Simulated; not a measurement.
# Decaying states in the gap of Na2La2SeSO2, part 3 of 3

A new crystal, Na2La2SeSO2: structure, gap and complex bands. It is built by putting Na for Cu in the La2Cu2SeSO2 structure of space group P4mm, with the volume rescaled by atomic radii. The parent structure comes from the Materials Project.

LDA DFT, plane waves, PAW files (the session's first sound run).

So far, gap on path (eV): step 3 (band edges, LDA) 2.81; step 6 (PBEsol) 2.87.

The structure was built from a prototype and need not be the compound's stable phase.

## (7) Complex bands at another level

This step: PBEsol DFT, plane waves, PAW files; complex bands by layer matching along the plane's normal.

The complex bands at that level, over its own gap, at (0, 0) and (0.5, 0).

input.yaml reads:

```yaml
crystal:
  lattice:
    - [4.065564957, 0.0, 0.0]
    - [0.0, 4.065564957, 0.0]
    - [0.0, 0.0, 9.345062007]
  atoms:
    - { symbol: La, position: [0.5, 0.5, 0.8768467685] }
    - { symbol: La, position: [0.0, 0.0, 0.1296590485] }
    - { symbol: Na, position: [0.0, 0.5, 0.4929149452] }
    - { symbol: Na, position: [0.5, 0.0, 0.4929149452] }
    - { symbol: Se, position: [0.0, 0.0, 0.6964247707] }
    - { symbol: S, position: [0.5, 0.5, 0.3039425265] }
    - { symbol: O, position: [0.0, 0.5, 0.0036474977] }
    - { symbol: O, position: [0.5, 0.0, 0.0036474977] }
kpoints:
  mp_grid: { grid: [6, 6, 4] }
scf:
  occupations: { method: fixed }
hamiltonian:
  xc: pbesol
output:
  eigenvalues: true
  transmission:
    leads: [[0, 0]]
    kpoints: [[0.0, 0.0], [0.5, 0.0]]
    e_range: [-1.0, 3.87]
    de: 0.1
```

Launch:

```console
$ dft run input.yaml --threads 2 --pin off --max-ram 4096MiB --backend cpu --events-out ev --progress --plain --runs-dir out
```

Numbers of over 12 decimals in the logs are rounded to 6 here.

The log of the run:

```text
[...]
Crystal: 8 atoms, lattice volume = 154.463 Å³
Basis set: ecut = 420 eV, 3031 PW (Γ)
Bands: 45, of which v1, the nominal top of the filled ones, is band 37 counted from 1 (36 counted from 0)
Symmetry: 8 space group operations
[...]
k-points: 30 of 144 (time reversal used)
[...]
SCF iter   1: F=—  HF=-22718.487049 eV  |F-HF|=—  |Δ(HF+E_count)|=         —  Δρ=8.79e-3  dr2=1.36e-1  ethr=1.77e-3  ⟨swp⟩=5.9  Hψ=4838  notcnv=0  defer=151
[...]
SCF iter   8: F=-22718.454161 eV  HF=-22718.454161 eV  |F-HF|=2.69e-9  |Δ(HF+E_count)|=   7.33e-8  Δρ=2.98e-6  dr2=2.21e-8  ethr=1.35e-10  ⟨swp⟩=13.6  Hψ=6301  notcnv=0
SCF 1 converged in 8 iterations: F = -22718.454161 eV  dr2 = 2.21e-8
[...]
transmission: 12 of 24 steps passed
transmission: 24 of 24 steps passed
SCF converged after 8 iterations
Free energy (F): -22718.454161 eV
[...]
Internal energy: -22718.454161 eV  (E = F + TS)
E sigma→0 (E₀):  -22718.454161 eV
Fermi energy:    7.917176 eV
[...]
--- Band table (eV; the first three rows and the last of 30) ---
  k-point 0: bands = [... 33 lower, 7.4148, 7.5890, 7.9172, 7.9172, 10.7835, 11.0310, 11.2040, 11.7341, ... 4 higher]
  k-point 1: bands = [... 33 lower, 7.4450, 7.4450, 7.8880, 7.8880, 10.8850, 11.2070, 11.2303, 11.7127, ... 4 higher]
  k-point 2: bands = [... 33 lower, 7.4795, 7.4795, 7.8544, 7.8544, 10.9769, 11.2595, 11.3867, 11.6884, ... 4 higher]
  k-point 29: bands = [... 33 lower, 6.5142, 6.5142, 6.9861, 7.0950, 11.1283, 11.2010, 12.0612, 12.0612, ... 4 higher]
--- Transmission ---
  basis      : 145 plane waves across, 12 finite elements along
  points     : 2, as listed
[...]
channels       : 0.000000e0 a spin
[...]
slowest decay  : 0.2590 /Å at (0.0000, 0.0000)
```

Run time: 7.4 s. Hardware: 2 threads of AMD EPYC 9R45, shared host; peak memory 0.71 GiB; 14 s of CPU time.

This step gave:

* level to which the leads are filled: 1.433 eV from the Fermi level
* decay constant at the filling level, zone centre: 0.2590 Å⁻¹
* decay constant at the filling level, slowest listed point: 0.259 Å⁻¹

K parallel (0, 0); values up to 1.5 1/Å, a degenerate pair printed once or twice; energies at which all values exceed this have no row. Im kz of the slowest decaying states against energy, zero at the highest filled level on the SCF mesh:

```
energy (eV)  decay 1 (Å⁻¹)  decay 2 (Å⁻¹)  decay 3 (Å⁻¹)  decay 4 (Å⁻¹)
      -1.00          0.432          0.870           1.01           1.37
      -0.80          0.370          0.863          0.992           1.35
      -0.60          0.245          0.855          0.977           1.34
      -0.40          0.135          0.845          0.899           1.03
      -0.20          0.102          0.202          0.834          0.854
       0.00        0.00935          0.156          0.816          0.822
       0.20          0.191          0.330          0.781          0.809
       0.30          0.204          0.382          0.764          0.802
       0.50          0.224          0.453          0.731          0.787
       0.70          0.239          0.501          0.699          0.771
       0.90          0.250          0.537          0.667          0.754
       1.10          0.256          0.565          0.634          0.735
       1.30          0.259          0.586          0.601          0.715
       1.50          0.258          0.566          0.602          0.693
       1.70          0.254          0.531          0.614          0.668
       1.90          0.247          0.492          0.623          0.641
       2.10          0.235          0.451          0.611          0.629
       2.30          0.217          0.404          0.577          0.633
       2.50          0.192          0.348          0.537          0.633
       2.60          0.174          0.316          0.514          0.632
       2.80          0.104          0.234          0.459          0.629
       3.00          0.128          0.383          0.623          0.949
       3.20          0.159          0.244          0.613          0.932
       3.40          0.174          0.204          0.600          0.913
       3.60          0.134          0.207          0.236          0.581
       3.80          0.201          0.554          0.858          0.952
```

K parallel (0.5, 0); values up to 1.5 1/Å, a degenerate pair printed once or twice; energies at which all values exceed this have no row. The Im kz of the slowest decaying states by energy, zero at the highest filled level on the SCF mesh:

```
energy (eV)  decay 1 (Å⁻¹)  decay 2 (Å⁻¹)  decay 3 (Å⁻¹)  decay 4 (Å⁻¹)
      -1.00         0.0713          0.682          0.733          0.863
      -0.80          0.167          0.215          0.614          0.702
      -0.60          0.273          0.294          0.414          0.658
      -0.40          0.327          0.339          0.563          0.588
      -0.20          0.364          0.371          0.397          0.642
       0.00          0.392          0.396          0.527          0.682
       0.20          0.414          0.415          0.607          0.706
       0.30          0.423          0.424          0.629          0.714
       0.50          0.437          0.441          0.658          0.727
       0.70          0.449          0.457          0.676          0.735
       0.90          0.459          0.471          0.687          0.739
       1.10          0.467          0.485          0.694          0.741
       1.30          0.475          0.500          0.697          0.740
       1.50          0.483          0.519          0.697          0.709
       1.70          0.491          0.548          0.661          0.695
       1.90          0.501          0.594          0.690          0.695
       2.10          0.517          0.581          0.654          0.684
       2.30          0.566          0.571          0.676          0.709
       2.50          0.549          0.553          0.666          0.698
       2.60          0.539          0.544          0.660          0.692
       2.80          0.516          0.521          0.647          0.678
       3.00          0.487          0.494          0.632          0.662
       3.20          0.336          0.459          0.558          0.614
       3.40          0.156          0.402          0.578          0.592
       3.60          0.122          0.160          0.499          0.565
       3.80          0.235          0.279          0.529          0.550
```

At the listed wavevectors the last open channel is at -0.40 eV and the next at +2.90 eV on the grid, wider than the gap, since narrow bands can fall between grid energies. At +1.40 eV, the grid energy nearest the filling level (the middle of the gap on the SCF mesh), the slowest state at the listed wavevectors decays with κ = 0.259 Å⁻¹, its amplitude falling by e over 3.9 Å; the first such run, plane (001), gave 0.254 Å⁻¹.

## (8) What came out

```yaml
band_gap: 2.81 eV
least_decay_constant_at_mid_gap_normal_to_001: 0.254 Å⁻¹
least_decay_constant_at_mid_gap_normal_to_100: 0.212 Å⁻¹
least_decay_constant_pbesol: 0.259 Å⁻¹
```

With LDA, the slowest decay at the wavevectors tried is κ = 0.212 Å⁻¹, normal to (100). Through such a film the transmission near mid-gap falls as exp(−2κd), a factor of ten every 5.4 Å. The decay depends on direction: 1.2 times faster normal to (001). A free electron under a barrier of half the gap would need a mass of 0.12 mₑ to decay at this rate. With PBEsol the gap goes from 2.81 to 2.87 eV and the decay constant, over the first 2 listed wavevectors, from 0.254 to 0.259 Å⁻¹. The compound is made up by substitution; its stability against other phases and against distortions of the cell's symmetry was not tested. A semilocal functional narrows gaps, so real decay constants are likely larger.

[Logs are printed without paths, hosts, clocks, repeated set-up lines and the standing remarks that a program may print on its own settings, such as how far it seeks lower states.]

[Hosts, paths, dates, database ids (printed as entryN), source tags and the programs' standing remarks are cut or masked in the printed files.]

[New means built here by substitution; the compound itself may be known and measured.]
